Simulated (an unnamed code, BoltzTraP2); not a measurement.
**Ba2TeSe (invented, CuAu-ordered zincblende type): deformation potentials from strained cells**

What does a small strain do to the gap and valleys of Ba2TeSe (invented, CuAu-ordered zincblende type)? The cell was relaxed beforehand at this level; its volume lies 9.7 % under that of the starting entry.

Program: the unnamed code. Level of theory: DFT PBE, scalar-relativistic, plane waves, PAW. Results are calculated unless marked as measured.

## (1) Set-up

The structure is tetragonal, space group P-4m2 (No. 115). Conventional cell: a = 5.343 Å, b = 5.343 Å, c = 7.588 Å, α = 90.00°, β = 90.00°, γ = 90.00°. Nearest to Se lie 4 Ba at 3.19 Å. Nearest to Te lie 4 Ba at 3.37 Å. Nearest to Ba lie 2 Se at 3.19 Å and 2 Te at 3.37 Å. Farther neighbours and most contacts between anions are not listed.

## (2) Tight relaxation

The runs that follow take small differences, which need a base closer to rest than an ordinary relaxation gives.

Contents of input.yaml:

```yaml
crystal:
  lattice:
    - [5.3425293588, 0.0, 0.0]
    - [0.0, 5.3425293588, 0.0]
    - [0.0, 0.0, 7.5877227039]
  atoms:
    - { symbol: Se, position: [0.0, 0.0, 0.0] }
    - { symbol: Te, position: [0.5, 0.5, 0.5] }
    - { symbol: Ba, position: [0.0, 0.5, 0.2295779176] }
    - { symbol: Ba, position: [0.5, 0.0, 0.7704220824] }
kpoints:
  mp_grid: { grid: [6, 6, 4] }
hamiltonian:
  xc: pbe
scf:
  occupations: { method: fixed }
output:
  forces: true
  stress: true
  eigenvalues: true
  write_density: true
  write_potential: true
  elf: true
  volumetric_format: npy
relax:
  adjacent_minimum: "off"
  f_tol: 0.001
  max_steps: 60
  cell: { stress_tol: 0.01 }
```

Run with:

```
dft run input.yaml --threads 2 --pin off --max-ram 5120MiB --backend cpu --events-out ev --progress --plain --runs-dir out
```

Numbers of over 12 decimals in the logs are rounded to 6 here.

The log of the run:

```text
Engine: dft, x86_64-unknown-linux-gnu
Pseudopotentials: kind: paw
Pseudopotential: Se, paw, valence charge 16, recommended cutoff 420 eV (normal), Se.paw
Pseudopotential: Te, paw, valence charge 16, recommended cutoff 420 eV (normal), Te.paw
Pseudopotential: Ba, paw, valence charge 10, recommended cutoff 420 eV (normal), Ba.paw
Functional definition: PBE
  parameter kappa = 0.804
[...]
F+E_penalty+E_count = -24354.85903762 eV   max|allowed force component| = 2.645e-4 eV/Å   (the final SCF, on the basis selected at the relaxed cell)
  cell:  # Å, volume = 216.5975 Å³
    - [5.352294, 0.0, 0]
    - [0.0, 5.352294, 0.0]
    - [0, 0.0, 7.560899]
  atoms:
    - { symbol: Se, position: [0, 0.0, 0] }
    - { symbol: Te, position: [0.5, 0.5, 0.5] }
    - { symbol: Ba, position: [0, 0.5, 0.229503] }
    - { symbol: Ba, position: [0.5, 0.0, 0.770497] }
[key lines of the parts left out:]
SCF converged after 6 iterations
Free energy (F): -24354.859038 eV
Fermi energy:    3.282539 eV
P = ⅓ Tr σ = -0.0016 GPa (-0.016 kbar)
```

The job ended after 40 s (2 threads of Intel Xeon Platinum 8488C (Sapphire Rapids), shared host; peak memory 0.61 GiB).

Step by step:

| step | energy less that of the first step (eV) | largest force component (eV/Å) | pressure (GPa) | volume (Å³) |
| --- | --- | --- | --- | --- |
| 1 | 0.0000 | 0.0029 | 0.00 | 216.57 |
| 2 | 0.0000 | 0.0019 | 0.00 | 216.58 |
| 3 | 0.0000 | 0.0020 | 0.00 | 216.59 |
| 4 | 0.0000 | 0.0003 | 0.00 | 216.60 |
| 5* | 0.0000 | 0.0003 | 0.00 | 216.60 |

Relaxation steps marked * repeat the geometry before them on a plane-wave basis chosen anew for their cell, so energy and pressure can jump there.

The run keeps the 8 symmetry operations that it works with, so distortions that break them were not tested.

```csv
"conventional cell, symmetrised",before,after,change
a (Å),5.343,5.352,+0.2 %
b (Å),5.343,5.352,+0.2 %
c (Å),7.588,7.561,-0.4 %
volume (Å³/atom),54.14,54.15,+0.0 %
```

Final coordinates:

```cif
data_structure
_symmetry_space_group_name_H-M 'P 1'
_symmetry_Int_Tables_number 1
_cell_length_a 5.3523
_cell_length_b 5.3523
_cell_length_c 7.5609
_cell_angle_alpha 90.000
_cell_angle_beta 90.000
_cell_angle_gamma 90.000
_cell_volume 216.60
loop_
_atom_site_label
_atom_site_type_symbol
_atom_site_fract_x
_atom_site_fract_y
_atom_site_fract_z
_atom_site_occupancy
Se1 Se 0.00000 0.00000 0.00000 1
Te2 Te 0.50000 0.50000 0.50000 1
Ba3 Ba 0.00000 0.50000 0.22950 1
Ba4 Ba 0.50000 0.00000 0.77050 1
```

This step gave:

```yaml
free_energy: -24354.8590 eV
pressure: -0.001641 GPa
energy_per_atom: -6088.7148 eV
volume_per_atom: 54.15 Å³
vbm_k: 0, 0, 0
cbm_k: 0, 0, 0
gap_on_the_ground_state_mesh: 2.369 eV
direct_gap_on_the_ground_state_mesh: 2.369 eV
```

The cell grew by 0.0 % in volume.

## (3) Effective masses

The curvature is taken from levels at small steps around each extremum, in 13 directions and at two step lengths.

Contents of input.yaml:

```yaml
crystal:
  lattice:
    - [5.3522940511, 0.0, 0.0]
    - [0.0, 5.3522940511, 0.0]
    - [0.0, 0.0, 7.5608990633]
  atoms:
    - { symbol: Se, position: [0.0, 0.0, 0.0] }
    - { symbol: Te, position: [0.5, 0.5, 0.5] }
    - { symbol: Ba, position: [0.0, 0.5, 0.2295027462] }
    - { symbol: Ba, position: [0.5, 0.0, 0.7704972538] }
kpoints:
  mp_grid: { grid: [6, 6, 4] }
hamiltonian:
  xc: pbe
scf:
  occupations: { method: gaussian, width: 0.01 }
  n_extra_bands: 10
output:
  eigenvalues: true
  eigenstates:
    kpoints:
      - [0.0, 0.0, 0.0]
      - [0.006814752, 0.0, 0.0]
      - [0.0, 0.006814752, 0.0]
      - [0.0, 0.0, 0.009626836]
      - [0.004818758, 0.004818758, 0.0]
      - [0.004818758, -0.004818758, 0.0]
      - [0.004818758, 0.0, 0.006807201]
      - [0.004818758, 0.0, -0.006807201]
      [... 204 more points cut here ...]
checkpoint:
  read: start.run
  write: ck
  compress: false
  write_wavefunctions: false
  write_every: 100000
```

The log of the run:

```text
Warning: checkpoint.read: basis.xc_grid differs: saved 2, current 1 (points along each axis for each point of the dense box; where the key is left out runs that use forces, runs that use the stress, dielectric runs by a finite field, finite-displacement phonons, runs of phonons.displacement_patterns under a GGA or a meta-GGA, phonons by method: dfpt, dielectric runs by the response, runs on support functions, runs on [...]
[...]
--- Band table (eV; the first three rows and the last of 30) ---
  k-point 0: bands = [... 22 lower, 2.6450, 2.7176, 3.2826, 3.2826, 5.6519, 6.3384, 7.3134, 7.6112, ... 6 higher]
  k-point 1: bands = [... 22 lower, 2.6878, 2.6878, 3.2152, 3.2152, 6.0565, 6.4123, 7.3614, 7.6841, ... 6 higher]
  k-point 2: bands = [... 22 lower, 2.7435, 2.7435, 3.1355, 3.1355, 6.4885, 6.7469, 7.3035, 7.3766, ... 6 higher]
  k-point 29: bands = [... 22 lower, 2.8270, 2.8270, 3.1768, 3.2345, 6.1627, 6.3978, 7.0954, 7.0954, ... 6 higher]
[key lines of the parts left out:]
SCF converged after 3 iterations
Free energy (F): -24354.859104 eV
Fermi energy:    4.467238 eV
```

It took 59 s on 2 threads; peak memory 1.1 GiB; 1.9 min of CPU time.

Numbers from this step:

```yaml
free_energy: -24354.8591 eV
gap: 2.369 eV
least_direct_gap_at_the_extrema: 2.369 eV
```

Principal masses from central differences at 0.008 and 0.03 1/Å; none where several bands meet, where no mass tensor could be fitted or where the gap at the point is too small for a parabola. Band extrema:

```
      band  point    k1    k2    k3  valleys in the zone  degeneracy  E - E_VBM (eV)  direct gap there (eV)  m1 (m_e)  m2 (m_e)  m3 (m_e)  DOS mass of one valley (m_e)  conductivity mass (m_e)  non-parabolicity (1/eV)
conduction      Γ     0     0     0                    1           1           2.369                  2.369     0.354     0.411     0.411                         0.391                     0.39                        -
conduction      A  -0.5  -0.5  -0.5                    1           1            2.88                  2.928       1.1       1.1      12.7                          2.49                     1.58                        -
   valence      Γ     0     0     0                    1           2               0                  2.369         -         -         -                             -                        -                        -
   valence      A  -0.5  -0.5  -0.5                    1           1         -0.0481                  2.928      1.48      1.48      18.3                          3.43                     2.14                        -
```

The refined gap is 2.369 eV, within a few meV of the value on the ground-state mesh. Spin–orbit coupling is left out, and with these heavy atoms it can move the edges and change the masses.

## (4) Strained cell: uniform, +0.5 %

Uniform scaling of the cell gives the volume potentials and the stiffness against it.

The cell differs from the one that the last finished run ended in (a 5.352 → 5.379 Å, b 5.352 → 5.379 Å, c 7.561 → 7.599 Å).

Contents of input.yaml:

```yaml
crystal:
  lattice:
    - [5.3790555213, 0.0, 0.0]
    - [0.0, 5.3790555213, 0.0]
    - [0.0, 0.0, 7.5987035586]
  atoms:
    - { symbol: Se, position: [0.0, 0.0, 0.0] }
    - { symbol: Te, position: [0.5, 0.5, 0.5] }
    - { symbol: Ba, position: [0.0, 0.5, 0.2295027462] }
    - { symbol: Ba, position: [0.5, 0.0, 0.7704972538] }
kpoints:
  mp_grid: { grid: [4, 4, 4] }
hamiltonian:
  xc: pbe
scf:
  occupations: { method: gaussian, width: 0.01 }
  n_extra_bands: 8
output:
  forces: true
  stress: true
  eigenvalues: true
  eigenstates: { kpoints: [[0.0, 0.0, 0.0], [0.5, 0.5, 0.5], [0.0, 0.0, 0.0]] }
  write_potential: true
  volumetric_format: npy
relax:
  adjacent_minimum: "off"
  f_tol: 0.002
  max_steps: 30
```

The log of the run:

```text
[...]
--- Relaxed structure (3 steps of the walk, 3 accepted, 0 SCFs on fresh bases) ---
  F+E_penalty+E_count = -24354.85572595 eV   max|allowed force component| = 5.870e-5 eV/Å
  atoms:
    - { symbol: Se, position: [0, 0.0, 0] }
    - { symbol: Te, position: [0.500000, 0.500000, 0.500000] }
    - { symbol: Ba, position: [0, 0.500000, 0.229648] }
    - { symbol: Ba, position: [0.500000, 0.0, 0.770352] }
[key lines of the parts left out:]
SCF converged after 4 iterations
Free energy (F): -24354.855726 eV
Fermi energy:    4.349659 eV
P = ⅓ Tr σ = -0.3049 GPa (-3.049 kbar)
```

It took 20 s on 2 threads; peak memory 0.57 GiB; 39 s of CPU time.

Hardly anything moved in the relaxation; the energy changed by under 0.2 meV an atom.

A gap read on the k-mesh alone can miss the band edges.

From the run's Fermi level; bands 1 to 26 are filled. Levels at the listed points:

```csv
k1,k2,k3,band 24 (eV),band 25 (eV),band 26 (eV),band 27 (eV),band 28 (eV),band 29 (eV)
0,0,0,-1.722,-1.176,-1.176,1.176,1.877,2.835
0.5,0.5,0.5,-1.62,-1.281,-1.226,1.704,1.941,2.625
0,0,0,-1.722,-1.176,-1.176,1.176,1.877,2.835
```

The pressure is -0.30 GPa.

## (5) Strained cell: uniform, -0.5 %

The same strain reversed: the difference of the two runs gives the linear term.

The cell differs from the one that the last finished run ended in (a 5.379 → 5.326 Å, b 5.379 → 5.326 Å, c 7.599 → 7.523 Å).

Edit input.yaml of step 4 so:

```diff
@@ -2,5 +2,5 @@
   lattice:
-    - [5.3790555213, 0.0, 0.0]
-    - [0.0, 5.3790555213, 0.0]
-    - [0.0, 0.0, 7.5987035586]
+    - [5.3255325808, 0.0, 0.0]
+    - [0.0, 5.3255325808, 0.0]
+    - [0.0, 0.0, 7.523094568]
   atoms:
```

The log of the run:

```text
[...]
Crystal: 4 atoms, lattice volume = 213.365 Å³
Basis set: ecut = 420 eV, 4185 PW (Γ), exchange–correlation on 72×72×108 points (8 copies of the dense FFT grid, shifted against one another)
Bands: 34, of which v1, the nominal top of the filled ones, is band 26 counted from 1 (25 counted from 0)
Symmetry: 8 space group operations
[...]
k-point 17: bands = [... 22 lower, 2.9267, 2.9267, 3.2875, 3.3483, 6.2739, 6.5058, 7.2186, 7.2186, ... 4 higher]
--- Relaxed structure (3 steps of the walk, 3 accepted, 0 SCFs on fresh bases) ---
  F+E_penalty+E_count = -24354.85569959 eV   max|allowed force component| = 1.082e-4 eV/Å
  atoms:
    - { symbol: Se, position: [0, 0.0, 0.0] }
    - { symbol: Te, position: [0.5, 0.5, 0.5] }
    - { symbol: Ba, position: [0, 0.5, 0.229379] }
    - { symbol: Ba, position: [0.5, 0.0, 0.770621] }
[key lines of the parts left out:]
SCF converged after 4 iterations
Free energy (F): -24354.855700 eV
Fermi energy:    4.587544 eV
P = ⅓ Tr σ = 0.3221 GPa (3.221 kbar)
```

It took 16 s on 2 threads; peak memory 0.55 GiB.

No atom moved by 0.005 Å in the relaxation.

From the run's Fermi level; bands 1 to 26 are filled. Levels at the listed points:

| k1 | k2 | k3 | band 24 (eV) | band 25 (eV) | band 26 (eV) | band 27 (eV) | band 28 (eV) | band 29 (eV) |
| --- | --- | --- | --- | --- | --- | --- | --- | --- |
| 0 | 0 | 0 | -1.778 | -1.193 | -1.193 | 1.193 | 1.864 | 2.857 |
| 0.5 | 0.5 | 0.5 | -1.661 | -1.3 | -1.239 | 1.686 | 1.918 | 2.631 |
| 0 | 0 | 0 | -1.778 | -1.193 | -1.193 | 1.193 | 1.864 | 2.857 |

The pressure is 0.32 GPa.

## (6) Strained cell: along x, +0.5 %

A stretch along x gives the potentials and stresses for that axis.

The cell differs from the one that the last finished run ended in (a 5.326 → 5.379 Å, b 5.326 → 5.352 Å, c 7.523 → 7.561 Å).

Edit input.yaml of step 5 so:

```diff
@@ -2,5 +2,5 @@
   lattice:
-    - [5.3255325808, 0.0, 0.0]
-    - [0.0, 5.3255325808, 0.0]
-    - [0.0, 0.0, 7.523094568]
+    - [5.3790555213, 0.0, 0.0]
+    - [0.0, 5.3522940511, 0.0]
+    - [0.0, 0.0, 7.5608990633]
   atoms:
```

The log of the run:

```text
[...]
Crystal: 4 atoms, lattice volume = 217.680 Å³
Basis set: ecut = 420 eV, 4217 PW (Γ), exchange–correlation on 72×72×108 points (8 copies of the dense FFT grid, shifted against one another)
Bands: 34, of which v1, the nominal top of the filled ones, is band 26 counted from 1 (25 counted from 0)
Symmetry: 4 space group operations
[...]
k-point 26: bands = [... 22 lower, 2.7917, 2.7957, 3.1429, 3.1987, 6.1252, 6.3618, 7.0477, 7.0577, ... 4 higher]
--- Relaxed structure (3 steps of the walk, 3 accepted, 0 SCFs on fresh bases) ---
  F+E_penalty+E_count = -24354.85843434 eV   max|allowed force component| = 6.870e-4 eV/Å
  atoms:
    - { symbol: Se, position: [0, 0, -0.000543295] }
    - { symbol: Te, position: [0.500000, 0.5, 0.499509] }
    - { symbol: Ba, position: [0, 0.5, 0.230011] }
    - { symbol: Ba, position: [0.500000, 0, 0.771023] }
[key lines of the parts left out:]
SCF converged after 4 iterations
Free energy (F): -24354.858434 eV
Fermi energy:    4.429607 eV
P = ⅓ Tr σ = -0.1057 GPa (-1.057 kbar)
```

Elapsed: 22 s, on 2 threads; peak memory 0.6 GiB; 43 s of CPU time.

No atom moved by 0.005 Å in the relaxation.

From the run's Fermi level; bands 1 to 26 are filled. Levels at the listed points:

```csv
k1,k2,k3,band 24 (eV),band 25 (eV),band 26 (eV),band 27 (eV),band 28 (eV),band 29 (eV)
0,0,0,-1.741,-1.191,-1.181,1.181,1.873,2.842
0.5,0.5,0.5,-1.634,-1.287,-1.231,1.696,1.932,2.618
0,0,0,-1.741,-1.191,-1.181,1.181,1.873,2.842
```

## (7) Strained cell: along x, -0.5 %

The opposite sign, so that central differences cancel the even orders.

The cell differs from the one that the last finished run ended in (a 5.379 → 5.326 Å).

Edit input.yaml of step 6 so:

```diff
@@ -2,3 +2,3 @@
   lattice:
-    - [5.3790555213, 0.0, 0.0]
+    - [5.3255325808, 0.0, 0.0]
     - [0.0, 5.3522940511, 0.0]
```

The log of the run:

```text
[...]
Crystal: 4 atoms, lattice volume = 215.514 Å³
Basis set: ecut = 420 eV, 4185 PW (Γ), exchange–correlation on 72×72×108 points (8 copies of the dense FFT grid, shifted against one another)
Bands: 34, of which v1, the nominal top of the filled ones, is band 26 counted from 1 (25 counted from 0)
Symmetry: 4 space group operations
[...]
--- Relaxed structure (3 steps of the walk, 3 accepted, 0 SCFs on fresh bases) ---
  F+E_penalty+E_count = -24354.85845442 eV   max|allowed force component| = 1.106e-3 eV/Å
  atoms:
    - { symbol: Se, position: [0.0, 0, 0.000554891] }
    - { symbol: Te, position: [0.5, 0.500000, 0.500497] }
    - { symbol: Ba, position: [0.0, 0.500000, 0.228989] }
    - { symbol: Ba, position: [0.5, 0, 0.769959] }
[key lines of the parts left out:]
SCF converged after 4 iterations
Free energy (F): -24354.858454 eV
Fermi energy:    4.510596 eV
P = ⅓ Tr σ = 0.1038 GPa (1.038 kbar)
```

Wall time 22 s (2 threads); peak memory 0.6 GiB.

Hardly anything moved in the relaxation; the energy changed by under 0.2 meV an atom.

From the run's Fermi level; bands 1 to 26 are filled. Levels at the listed points:

```
 k1   k2   k3  band 24 (eV)  band 25 (eV)  band 26 (eV)  band 27 (eV)  band 28 (eV)  band 29 (eV)
  0    0    0        -1.763        -1.193        -1.183         1.183         1.863         2.845
0.5  0.5  0.5        -1.647          -1.3         -1.24          1.69         1.923         2.622
  0    0    0        -1.763        -1.193        -1.183         1.183         1.863         2.845
```

## (8) Strained cell: along z, +0.5 %

A stretch along z gives the potentials and stresses for that axis.

The cell differs from the one that the last finished run ended in (a 5.326 → 5.352 Å, c 7.561 → 7.599 Å).

Edit input.yaml of step 7 so:

```diff
@@ -2,5 +2,5 @@
   lattice:
-    - [5.3255325808, 0.0, 0.0]
+    - [5.3522940511, 0.0, 0.0]
     - [0.0, 5.3522940511, 0.0]
-    - [0.0, 0.0, 7.5608990633]
+    - [0.0, 0.0, 7.5987035586]
   atoms:
```

The log of the run:

```text
[...]
Crystal: 4 atoms, lattice volume = 217.680 Å³
Basis set: ecut = 420 eV, 4201 PW (Γ), exchange–correlation on 72×72×108 points (8 copies of the dense FFT grid, shifted against one another)
Bands: 34, of which v1, the nominal top of the filled ones, is band 26 counted from 1 (25 counted from 0)
Symmetry: 8 space group operations
[...]
--- Relaxed structure (3 steps of the walk, 3 accepted, 0 SCFs on fresh bases) ---
  F+E_penalty+E_count = -24354.85849706 eV   max|allowed force component| = 1.572e-5 eV/Å
  atoms:
    - { symbol: Se, position: [0, 0.0, 0.0] }
    - { symbol: Te, position: [0.500000, 0.500000, 0.500000] }
    - { symbol: Ba, position: [0, 0.500000, 0.229701] }
    - { symbol: Ba, position: [0.500000, 0.0, 0.770299] }
[key lines of the parts left out:]
SCF converged after 5 iterations
Free energy (F): -24354.858497 eV
Fermi energy:    4.429634 eV
P = ⅓ Tr σ = -0.1045 GPa (-1.045 kbar)
```

It took 17 s on 2 threads; peak memory 0.57 GiB; 33 s of CPU time.

[end of part 1 of 2]

[Launcher and loader lines and one remark on files are left out of these logs.]

[Logs are printed without paths, hosts, clocks, repeated set-up lines and the standing remarks that a program may print on its own settings, such as how far it seeks lower states.]

[Hosts, paths, dates, database ids (printed as entryN), source tags and the programs' standing remarks are cut or masked in the printed files.]
